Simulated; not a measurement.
# Cl-SiC-Cl chair monolayer: dipole of the cell against applied field, fitted and tested on a withheld row

System: Cl-SiC-Cl chair monolayer, 2 Cl, 1 C and 1 Si in the cell. Cell as run: a = 3.250, b = 3.250, c = 22.419 Å, angles 90.0, 90.0, 120.0°, 4 atoms. From the study “Cl-SiC-Cl chair monolayer in a perpendicular field”.

Method: plane-wave DFT, PBE-D3(BJ), built-in PAW; response to a field along the normal, atoms held. Semilocal functionals give gaps that are too small, and excitons are not included.

Results; the value marked ? is withheld:

| applied field (V/Å) | dipole of the cell (e·Å) |
| --- | --- |
| -0.25 | -0.0797 |
| -0.03 | -0.0175 |
| 0 | -0.0090 |
| 0.03 | -0.0005 |
| 0.15 | ? |
| 0.25 | 0.0618 |

Choose a law, fit it, and give the withheld dipole of the cell (applied field = 0.15 V/Å).

**Law.** In a weak field the induced dipole is proportional to the field, so the points should lie on a straight line whose intercept is the permanent dipole. In symbols, p = c0 + c1 F, with dipole of the cell in e·Å.

**Fit.** Least squares on 5 rows: the means are 0 for F and -0.00898 for the value; the sums about the means are Sxx = 0.1268 and Sxy = 0.035885. So c1 = Sxy/Sxx = 0.283005 and c0 = -0.00898 − c1 × 0 = -0.00898.

| applied field (V/Å) | computed | fit | computed − fit |
| --- | --- | --- | --- |
| -0.25 | -0.0797 | -0.07973 | 0.00003 |
| -0.03 | -0.0175 | -0.01747 | -0.00003 |
| 0 | -0.0090 | -0.00898 | -0.00002 |
| 0.03 | -0.0005 | -0.00049 | -0.00001 |
| 0.25 | 0.0618 | 0.06177 | 0.00003 |

The slope, 0.283 e Å²/V, is the response of the cell; times 14.40 eV Å it is a polarisability volume α of 4.08 Å³. Over the cell's area of 9.147 Å², 4πα/A = 5.6 Å, which in a slab model is d (1 − 1/ε).

**Prediction.** At applied field = 0.15 V/Å the law predicts 0.03347 e·Å. The computed value is 0.0335 e·Å, within one unit of its last digit of the prediction. The row lies between fitted rows, so this is an interpolation. The miss is of the size of the rounding of the printed values.

Wall times in the study that this comes from, which may hold more runs than are used here (PBE-D3(BJ), SiCCl2, 4 atoms, k-mesh 18×18×1, cutoff 420 eV), all on 2 threads of Intel Xeon Platinum 8488C (Sapphire Rapids), shared host:

| run | runs | wall time |
| --- | --- | --- |
| SCF, bands and DOS | 2 | 37 to 39 s each |
| SCF and bands | 4 | 11 to 13 s each |

[Hosts, paths, dates, database ids (printed as entryN), source tags and the programs' standing remarks are cut or masked in the printed files.]

[Maps of the electrostatic potential energy from the program leave out the sawtooth potential of an applied field or a dipole correction, so their vacuum need not be flat; planar profiles and work functions include it.]
